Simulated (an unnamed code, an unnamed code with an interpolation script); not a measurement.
**TiO2 (Anatase): what limits a Wannier interpolation of GW**

How do the Wannier model and the GW settings move the interpolated bands of TiO2 (Anatase)?

Calculated with the unnamed code; maximally localised Wannier functions, LDA, plane waves, PAW; PAW set soft_1.

## (1) Starting point

It takes space group I4_1/amd (No. 141, tetragonal). The conventional cell has a = 3.784 Å, b = 3.784 Å, c = 9.515 Å, α = 90.00°, β = 90.00°, γ = 90.00°. Nearest to Ti lie 6 O at 1.93 to 1.98 Å. Nearest to O lie 3 Ti at 1.93 to 1.98 Å. Farther neighbours and most contacts between anions are not listed.

The cell and positions come from the Crystallography Open Database and are kept as given unless a step says otherwise.

## (2) Wannier model on 12×12×12

Localised functions give a small Hamiltonian that interpolates between mesh points at no cost.

input.yaml

```yaml
crystal:
  lattice:
    - [-1.8921, 1.8921, 4.7573]
    - [1.8921, -1.8921, 4.7573]
    - [1.8921, 1.8921, -4.7573]
  atoms:
    - { symbol: Ti, position: [0.0, 0.0, 0.0] }
    - { symbol: Ti, position: [0.75, 0.25, 0.5] }
    - { symbol: O, position: [0.2081, 0.2081, 0.0] }
    - { symbol: O, position: [0.9581, 0.4581, 0.5] }
    - { symbol: O, position: [0.5419, 0.0419, 0.5] }
    - { symbol: O, position: [0.7919, 0.7919, 0.0] }
kpoints:
  mp_grid: { grid: [6, 6, 6] }
hamiltonian:
  xc: lda
  pseudopotentials: { kind: paw, paw: { folder: soft_1 }, xc_functional: pbe }
scf:
  occupations: { method: fixed }
  n_extra_bands: 36
output:
  wannier:
    kmesh: [12, 12, 12]
    projections: [{ species: O, l: p, shell: 2 }, { species: Ti, l: d, shell: 3 }]
    minimise: true
    write_hr: true
    seedname: w
    conv_tol: 1.0e-06
    max_iter: 20000
    stability_check: false
    disentanglement:
      window: [1.94, 15.42]
      frozen_window: [1.94, 11.9]
      conv_tol: 1.0e-08
```

On the command line:

```
$ dft run input.yaml --threads 3 --pin off --max-ram 92160MiB --backend cuda --events-out ev --progress --plain --runs-dir out --devices 1 --max-vram 13GiB
```

Numbers of over 12 decimals in the logs are rounded to 6 here.

Output:

```text
basis.fft_grid_basis auto: the FFT boxes are laid along the combinations [[1, 0, 1], [0, 1, 1], [0, 0, 1]] of the cell's own vectors, 3.784, 3.784 and 5.458 Å long. The dense box has 27×27×40 points. Along the cell's own vectors, as sized, it would have 40×40×40, 2.19 times as many. Of the 16 symmetry operations that the crystal satisfies within crystal.symmetry.tolerance (time reversal apart; of a slab, those that k [...]
scf.n_extra_bands = 36 over 24 filled bands (N_el = 48.0): the run solves 60 bands
GPUs: using 1 of 1 available (devices: 1).
Engine: dft, x86_64-unknown-linux-gnu
Pseudopotentials: kind: paw
Pseudopotential: Ti, paw, valence charge 12, recommended cutoff 420 eV (normal), soft_1/Ti.paw
Pseudopotential: O, paw, valence charge 6, recommended cutoff 420 eV (normal), soft_1/O.paw
Functional definition: SPW92
  exchange = slater_x
  correlation = pw_c
device memory: the entry about to start is reckoned to put 1.6 GiB on a device that reports 40.0 GiB free (of which the cap on the GPU budget leaves the run 13.0 GiB)
GPU FFT provider: cuFFT
GPU libraries: cuBLAS 13.8.2, cuFFT 12.4.0, cuSOLVER 12.3.4
Crystal: 6 atoms, lattice volume = 68.125 Å³
Basis set: ecut = 420 eV, 1315 PW (Γ), FFT grids on a1+a3, a2+a3, a3
Bands: 60, of which v1, the nominal top of the filled ones, is band 24 counted from 1 (23 counted from 0)
Symmetry: 16 space group operations
Space group: I41/amd (ITA 141), of the structure as read, at distance tolerance 4.1e-5 Å
k-points: 30 of 216
Non-local potential: Ti, projectors of the file, l = 0: 3, l = 1: 2, l = 2: 3, l = 3: 1
Non-local potential: O, projectors of the file, l = 0: 2, l = 1: 2, l = 2: 1
PAW form: soft (Blöchl's): semilocal exchange-correlation on the pseudo side does not see the compensation charge
PAW frozen core: Ti, regenerated for the run's functional, and the local potential with it (the file was generated under x = pbe(κ = 0.804, μ = 0.219515), c = pbe(β = 0.066725))
PAW frozen core: O, regenerated for the run's functional, and the local potential with it (the file was generated under x = pbe(κ = 0.804, μ = 0.219515), c = pbe(β = 0.066725))
PAW one-centre angular grid: Ti, 590 points (default); XC on 64 Gauss nodes
PAW one-centre angular grid: O, 110 points (default); XC on 64 Gauss nodes
Initial density: superposition of atomic densities (chi_scale 0.1, normalization cell, long waves kept (reshape's long-wave potential 0.00 eV rms))
Initial wavefunctions: pseudopotential atomic-orbital guess
GPU buffer pool allocated for 29160 grid points (all kernels)
GPU transforms: local potential and band sums: pruned to the plane-wave sphere, on 25×25×40
Functional: x = slater, c = lda
[...]
SCF iter   5: F=—  HF=-7130.444616 eV  |F-HF|=—  |Δ(HF+E_count)|=   3.64e-3  Δρ=1.51e-3  dr2=1.34e-3  ethr=2.85e-5  ⟨swp⟩=3.0  Hψ=1680  notcnv=0  defer=1016
SCF iter   6: F=—  HF=-7130.444543 eV  |F-HF|=—  |Δ(HF+E_count)|=   7.27e-5  Δρ=7.20e-4  dr2=3.91e-4  ethr=2.80e-6  ⟨swp⟩=2.0  Hψ=1619  notcnv=0  defer=1020
SCF iter   7: F=—  HF=-7130.444556 eV  |F-HF|=—  |Δ(HF+E_count)|=   1.23e-5  Δρ=2.29e-4  dr2=3.95e-5  ethr=8.15e-7  ⟨swp⟩=2.0  Hψ=1298  notcnv=0  defer=1020
SCF iter   8: F=—  HF=-7130.444304 eV  |F-HF|=—  |Δ(HF+E_count)|=   2.52e-4  Δρ=4.03e-5  dr2=1.19e-6  ethr=8.24e-8  ⟨swp⟩=2.0  Hψ=1088  notcnv=0  defer=900
SCF iter   9: F=-7130.444304 eV  HF=-7130.444304 eV  |F-HF|=2.85e-9  |Δ(HF+E_count)|=   1.94e-7  Δρ=2.19e-6  dr2=3.42e-9  ethr=2.08e-10  ⟨swp⟩=11.4  Hψ=12228  notcnv=0
SCF 1 converged in 9 iterations: F = -7130.444304 eV  dr2 = 3.42e-9
[...]
device memory: the entry about to start is reckoned to put 1.7 GiB (of the 1.8 GiB reckoned in all, the device holds 0.1 GiB already) on a device that reports 52.5 GiB free (of which the cap on the GPU budget leaves the run 12.9 GiB)
NSCF: frozen V_eff on 30 k-points, pencils in batches of 32, up to order 240
[...]
device memory: the entry about to start is reckoned to put 1.8 GiB on a device that reports 50.3 GiB free (of which the cap on the GPU budget leaves the run 13.0 GiB)
NSCF: frozen V_eff on 167 k-points
the Wannier pass solved 167 of the 1728 points of its mesh, and has the states at the others by symmetry: states obtained by the crystal's operations at points that were solved too leave a residual of 2.36e-13 eV (read by the count's bands and the next), within 6.67e-6 eV
SCF converged after 9 iterations
Free energy (F): -7130.444304 eV
Harris-Foulkes:  -7130.444304 eV  (|F-HF|=2.85e-9)
Internal energy: -7130.444304 eV  (E = F + TS)
E sigma→0 (E₀):  -7130.444304 eV
Fermi energy:    6.839449 eV
--- Per-component energies (eV) ---
  E_band       = -469.256679
  E_kinetic    = 1226.294261
  E_local      = -3683.517300  (includes V_loc(G=0)·N_el)
  E_nonlocal   = 339.588997
  E_hartree    = 1410.024173
  E_xc         = -512.386101
  E_vxc        = -652.841624  (∫ρ·V_xc dr)
  E_paw        = -2589.295369  (= ΣΔE_a)
  E_vpaw       = -518.833912  (= ΣTr[D̂ρ^β])
  E_aug_tail   = 0.002999  (compensation charges beyond the density's cutoff)
  E_ewald      = -3322.195552
  E_core_change = 1.039587  (= ΣΔE_core)
  E_smearing   = -0.000000  (= −TS)
  E_closure    = -0.000000  (closes the sum)
  Σ components = -7130.444304   (vs F -7130.444304, Δ=0.00e0)
--- Band table (eV; the first three rows and the last of 30) ---
  k-point 0: bands = [... 20 lower, 6.1135, 6.1173, 6.4046, 6.4046, 8.9032, 9.6713, 10.8179, 10.8179, ... 32 higher]
  k-point 1: bands = [... 20 lower, 5.5350, 5.7056, 6.2270, 6.6198, 9.7679, 9.8808, 10.0882, 10.5155, ... 32 higher]
  k-point 2: bands = [... 20 lower, 4.8018, 5.9123, 6.2838, 6.7714, 9.8850, 10.1693, 10.3135, 10.6643, ... 32 higher]
  k-point 29: bands = [... 20 lower, 5.6062, 5.6062, 6.7584, 6.7584, 9.2733, 9.2733, 10.6001, 10.6001, ... 32 higher]
Wannier search: line search 1 of at most 20000: gauge-dependent spread (as the search counts it) 0.6061774 Å², largest recent change 1.3e-1 Å² against conv_tol 1.0e-6 Å², 0 stops escaped
```

Elapsed: 37 s, on 1 × NVIDIA H100 80GB HBM3 (shared by 6 runs) with 3 threads of AMD EPYC 7R13 (Zen 3), shared host; peak memory 2.2 GiB.

Numbers from this step:

```
gauge-invariant spread     : 16.23 Å²
diagonal spread            : 0.003656 Å²
off-diagonal spread        : 0.3353 Å²
total spread               : 16.57 Å²
least projectability       : 0.5531
localisation steps         : 62
disentanglement steps      : 109
r.m.s. interpolation error : 4.87e-5 eV
r.m.s. error near the gap  : 4.66e-5 eV
```

Near the gap the model misses directly solved bands by 0.0 meV r.m.s. and by 0 meV at most in the window tested. This tests the starting bands, not the corrections carried with them.

## (3) Wannier model on 6×6×6

input.yaml: that of step 2 with these lines changed.

```diff
@@ -22,3 +22,3 @@
   wannier:
-    kmesh: [12, 12, 12]
+    kmesh: [6, 6, 6]
     projections: [{ species: O, l: p, shell: 2 }, { species: Ti, l: d, shell: 3 }]
```

Output:

```text
[...]
GPUs: using 1 of 1 available (devices: 1).
[...]
GPU FFT provider: cuFFT
GPU libraries: cuBLAS 13.8.2, cuFFT 12.4.0, cuSOLVER 12.3.4
Crystal: 6 atoms, lattice volume = 68.125 Å³
Basis set: ecut = 420 eV, 1315 PW (Γ), FFT grids on a1+a3, a2+a3, a3
Bands: 60, of which v1, the nominal top of the filled ones, is band 24 counted from 1 (23 counted from 0)
Symmetry: 16 space group operations
[...]
k-points: 30 of 216
[...]
GPU buffer pool allocated for 29160 grid points (all kernels)
[...]
SCF iter   1: F=—  HF=-7130.928634 eV  |F-HF|=—  |Δ(HF+E_count)|=         —  Δρ=5.26e-2  dr2=2.05e0  ethr=3.10e-3  ⟨swp⟩=4.3  Hψ=5744  notcnv=0  defer=935
[...]
SCF iter   9: F=-7130.444304 eV  HF=-7130.444304 eV  |F-HF|=2.85e-9  |Δ(HF+E_count)|=   1.94e-7  Δρ=2.19e-6  dr2=3.42e-9  ethr=2.08e-10  ⟨swp⟩=11.4  Hψ=12228  notcnv=0
SCF 1 converged in 9 iterations: F = -7130.444304 eV  dr2 = 3.42e-9
[...]
NSCF: frozen V_eff on 30 k-points, pencils in batches of 32, up to order 240
[...]
NSCF: frozen V_eff on 34 k-points
[...]
SCF converged after 9 iterations
Free energy (F): -7130.444304 eV
[...]
Internal energy: -7130.444304 eV  (E = F + TS)
E sigma→0 (E₀):  -7130.444304 eV
Fermi energy:    6.839449 eV
[...]
--- Band table (eV; the first three rows and the last of 30) ---
  k-point 0: bands = [... 20 lower, 6.1135, 6.1173, 6.4046, 6.4046, 8.9032, 9.6713, 10.8179, 10.8179, ... 32 higher]
  k-point 1: bands = [... 20 lower, 5.5350, 5.7056, 6.2270, 6.6198, 9.7679, 9.8808, 10.0882, 10.5155, ... 32 higher]
  k-point 2: bands = [... 20 lower, 4.8018, 5.9123, 6.2838, 6.7714, 9.8850, 10.1693, 10.3135, 10.6643, ... 32 higher]
  k-point 29: bands = [... 20 lower, 5.6062, 5.6062, 6.7584, 6.7584, 9.2733, 9.2733, 10.6001, 10.6001, ... 32 higher]
[...]
```

Wall time 14 s (1 × NVIDIA H100 80GB HBM3 (shared by 6 runs) with 3 threads); peak memory 1.1 GiB.

Numbers from this step:

```yaml
gauge_invariant_spread: 15.90 Å²
diagonal_spread: 0.003477 Å²
off_diagonal_spread: 0.3483 Å²
total_spread: 16.25 Å²
least_projectability: 0.5531
localisation_steps: 24
disentanglement_steps: 38
r_m_s_interpolation_error: 1.85e-4 eV
r_m_s_error_near_the_gap: 1.92e-4 eV
```

Near the gap the model misses directly solved bands by 0.2 meV r.m.s. and by 2 meV at most in the window tested. This tests the starting bands, not the corrections carried with them.

Frozen up to 5.02 eV; above it the model need not follow the bands. Electronic bands along the path, in eV, zero at the valence-band top; v1 is the highest filled band, c1 the lowest empty one:

```csv
point,v4,v3,v2,v1,c1,c2,c3,c4
Γ,-0.77,-0.77,-0.48,-0.48,2.02,2.78,3.93,3.93
halfway,-1.85,-0.98,-0.61,-0.26,2.91,3.09,3.45,3.69
X,-2.11,-2.11,-0.05,-0.05,3.29,3.29,3.78,3.78
halfway,-1.84,-1.84,-0.14,-0.14,3.37,3.37,3.72,3.72
P,-1.62,-1.62,-0.26,-0.26,3.53,3.53,3.56,3.56
halfway,-1.92,-0.98,-0.61,-0.37,3.09,3.22,3.63,3.66
N,-2.00,-0.98,-0.85,-0.64,3.16,3.49,3.52,3.62
halfway,-1.39,-0.82,-0.79,-0.52,2.89,3.18,3.28,3.56
Γ,-0.77,-0.77,-0.48,-0.48,2.02,2.78,3.93,3.93
halfway,-1.08,-1.08,-0.24,-0.24,2.12,2.67,3.77,3.77
M,-1.28,-1.28,-0.13,-0.13,2.39,2.39,3.71,3.71
halfway,-1.33,-0.72,-0.62,-0.57,2.65,3.15,3.37,3.49
S,-1.21,-0.95,-0.93,-0.83,3.14,3.42,3.53,3.58
jump to S0,-1.21,-0.95,-0.93,-0.83,3.14,3.42,3.53,3.58
halfway,-1.54,-0.94,-0.83,-0.57,3.05,3.26,3.29,3.58
Γ,-0.77,-0.77,-0.48,-0.48,2.02,2.78,3.93,3.93
jump to X,-2.11,-2.11,-0.05,-0.05,3.29,3.29,3.78,3.78
halfway,-2.07,-2.07,-0.06,-0.06,3.28,3.28,3.77,3.77
R,-1.95,-1.95,-0.09,-0.09,3.26,3.26,3.73,3.73
jump to G,-1.95,-1.95,-0.09,-0.09,3.26,3.26,3.73,3.73
halfway,-1.11,-1.11,-0.54,-0.54,2.99,2.99,3.49,3.49
M,-1.28,-1.28,-0.13,-0.13,2.39,2.39,3.71,3.71
```

The same for Kohn-Sham, solved directly:

```csv
point,v4,v3,v2,v1,c1,c2,c3,c4
Γ,-0.77,-0.77,-0.48,-0.48,2.02,2.78,3.93,3.93
X,-2.11,-2.11,-0.05,-0.05,3.29,3.29,3.78,3.78
P,-1.62,-1.62,-0.26,-0.26,3.53,3.53,3.56,3.56
N,-2.00,-0.98,-0.85,-0.64,3.16,3.49,3.52,3.62
Γ,-0.77,-0.77,-0.48,-0.48,2.02,2.78,3.93,3.93
M,-1.28,-1.28,-0.13,-0.13,2.39,2.39,3.71,3.71
S,-1.21,-0.95,-0.93,-0.83,3.14,3.42,3.53,3.58
S0,-1.21,-0.95,-0.93,-0.83,3.14,3.42,3.53,3.58
Γ,-0.77,-0.77,-0.48,-0.48,2.02,2.78,3.93,3.93
X,-2.11,-2.11,-0.05,-0.05,3.29,3.29,3.78,3.78
R,-1.95,-1.95,-0.09,-0.09,3.26,3.26,3.73,3.73
G,-1.95,-1.95,-0.09,-0.09,3.26,3.26,3.73,3.73
M,-1.28,-1.28,-0.13,-0.13,2.39,2.39,3.71,3.71
```

## (4) A faulty Wannier input

input.yaml: that of step 3 with these lines changed.

```diff
@@ -32,3 +32,3 @@
       window: [1.94, 15.42]
-      frozen_window: [1.94, 11.9]
+      frozen_window: [1.94, 14.92]
       conv_tol: 1.0e-08
```

Output:

```text
basis.fft_grid_basis auto: the FFT boxes are laid along the combinations [[1, 0, 1], [0, 1, 1], [0, 0, 1]] of the cell's own vectors, 3.784, 3.784 and 5.458 Å long. The dense box has 27×27×40 points. Along the cell's own vectors, as sized, it would have 40×40×40, 2.19 times as many. Of the 16 symmetry operations that the crystal satisfies within crystal.symmetry.tolerance (time reversal apart; of a slab, those that k [...]
scf.n_extra_bands = 36 over 24 filled bands (N_el = 48.0): the run solves 60 bands
GPUs: using 1 of 1 available (devices: 1).
Engine: dft, x86_64-unknown-linux-gnu
Pseudopotentials: kind: paw
Pseudopotential: Ti, paw, valence charge 12, recommended cutoff 420 eV (normal), soft_1/Ti.paw
Pseudopotential: O, paw, valence charge 6, recommended cutoff 420 eV (normal), soft_1/O.paw
Functional definition: SPW92
  exchange = slater_x
  correlation = pw_c
device memory: the entry about to start is reckoned to put 1.6 GiB on a device that reports 50.5 GiB free (of which the cap on the GPU budget leaves the run 13.0 GiB)
GPU FFT provider: cuFFT
GPU libraries: cuBLAS 13.8.2, cuFFT 12.4.0, cuSOLVER 12.3.4
Crystal: 6 atoms, lattice volume = 68.125 Å³
Basis set: ecut = 420 eV, 1315 PW (Γ), FFT grids on a1+a3, a2+a3, a3
Bands: 60, of which v1, the nominal top of the filled ones, is band 24 counted from 1 (23 counted from 0)
Symmetry: 16 space group operations
Space group: I41/amd (ITA 141), of the structure as read, at distance tolerance 4.1e-5 Å
k-points: 30 of 216
Non-local potential: Ti, projectors of the file, l = 0: 3, l = 1: 2, l = 2: 3, l = 3: 1
Non-local potential: O, projectors of the file, l = 0: 2, l = 1: 2, l = 2: 1
[...]
NSCF: frozen V_eff on 34 k-points
the Wannier pass solved 34 of the 216 points of its mesh, and has the states at the others by symmetry: states obtained by the crystal's operations at points that were solved too leave a residual of 2.64e-13 eV (read by the count's bands and the next), within 8.33e-6 eV
SCF converged after 9 iterations
Free energy (F): -7130.444304 eV
Harris-Foulkes:  -7130.444304 eV  (|F-HF|=2.85e-9)
Internal energy: -7130.444304 eV  (E = F + TS)
E sigma→0 (E₀):  -7130.444304 eV
Fermi energy:    6.839449 eV
--- Per-component energies (eV) ---
  E_band       = -469.256679
  E_kinetic    = 1226.294261
  E_local      = -3683.517300  (includes V_loc(G=0)·N_el)
  E_nonlocal   = 339.588997
  E_hartree    = 1410.024173
  E_xc         = -512.386101
  E_vxc        = -652.841624  (∫ρ·V_xc dr)
  E_paw        = -2589.295369  (= ΣΔE_a)
  E_vpaw       = -518.833912  (= ΣTr[D̂ρ^β])
  E_aug_tail   = 0.002999  (compensation charges beyond the density's cutoff)
  E_ewald      = -3322.195552
  E_core_change = 1.039587  (= ΣΔE_core)
  E_smearing   = -0.000000  (= −TS)
  E_closure    = -0.000000  (closes the sum)
  Σ components = -7130.444304   (vs F -7130.444304, Δ=0.00e0)
--- Band table (eV; the first three rows and the last of 30) ---
  k-point 0: bands = [... 20 lower, 6.1135, 6.1173, 6.4046, 6.4046, 8.9032, 9.6713, 10.8179, 10.8179, ... 32 higher]
  k-point 1: bands = [... 20 lower, 5.5350, 5.7056, 6.2270, 6.6198, 9.7679, 9.8808, 10.0882, 10.5155, ... 32 higher]
  k-point 2: bands = [... 20 lower, 4.8018, 5.9123, 6.2838, 6.7714, 9.8850, 10.1693, 10.3135, 10.6643, ... 32 higher]
  k-point 29: bands = [... 20 lower, 5.6062, 5.6062, 6.7584, 6.7584, 9.2733, 9.2733, 10.6001, 10.6001, ... 32 higher]
WARN: one of the run's output files is refused, and neither it nor the files that depend on it are written in full: <dir> frozen window holds 23 > num_wann = 22 bands at ik = 0 (ik counts from 0, the k-points of the .win, .mmn and .eig files from 1)
```

Run time: 13 s. Hardware: 1 × NVIDIA H100 80GB HBM3 (shared by 6 runs) with 3 threads; peak memory 1 GiB.

The run ended with an error after its SCF cycle had converged; no result of it is taken.

The fault put into this input: a frozen window with more states than functions.

## (5) G0W0: 6×6×6 mesh, 313 empty bands, screening to 160 eV, PAW set soft_1 files

Now the one-shot GW correction: screening in the RPA, then the self-energy of the levels asked for.

This step: G0W0 on LDA, plane waves, PAW; PAW set soft_1.

input.yaml, the sections that differ from step 4:

```yaml
scf:
  occupations: { method: fixed }
gw:
  n_empty_bands: 313
  ecut_chi: 160.0
  qp_bands: [v12, c8]
  screening: { model: contour_deformation }
# crystal, kpoints, hamiltonian: as in step 4
# output: removed
```

Output:

```text
GPUs: using 1 of 1 available (devices: 1).
[...]
GPU FFT provider: cuFFT
GPU libraries: cuBLAS 13.8.2, cuFFT 12.4.0, cuSOLVER 12.3.4
Crystal: 6 atoms, lattice volume = 68.125 Å³
Basis set: ecut = 420 eV, 1315 PW (Γ)
Bands: 30, of which v1, the nominal top of the filled ones, is band 24 counted from 1 (23 counted from 0)
Symmetry: 16 space group operations
[...]
k-points: 30 of 216
[...]
0    20      6.1135   -26.2846     3.9643   -22.1668  0.7200     5.9595     5.9599  root
[...]
29    29     11.0881   -15.0769    -6.7356   -23.0750  0.6888    12.4050    12.3505  root
    29    30     11.0881   -15.0769    -6.7356   -23.0750  0.6888    12.4050    12.3505  root
    29    31     11.8896   -16.4375    -7.2357   -25.2195  0.7057    13.5105    13.4359  root
    29    32     11.8896   -16.4375    -7.2357   -25.2195  0.7057    13.5105    13.4359  root
[key lines of the parts left out:]
SCF converged after 9 iterations
Free energy (F): -7130.444304 eV
Fermi energy:    6.839437 eV
```

Run time: 3.4 min. Hardware: 1 × NVIDIA H100 80GB HBM3 (shared by 6 runs) with 3 threads; peak memory 1.8 GiB.

The G0W0 gap on the mesh is 3.678 eV.

(Continued in part 2 of 2.)

[Paths, hosts, dates, memory and timing lines, banners, echoed tables and standing remarks are left out of the program output.]

[Logs are printed without paths, hosts, clocks, repeated set-up lines and the standing remarks that a program may print on its own settings, such as how far it seeks lower states.]

[Runs of the session that timed out or met a known fault of the program may be left out.]

[Hosts, paths, dates, database ids (printed as entryN), source tags and the programs' standing remarks are cut or masked in the printed files.]
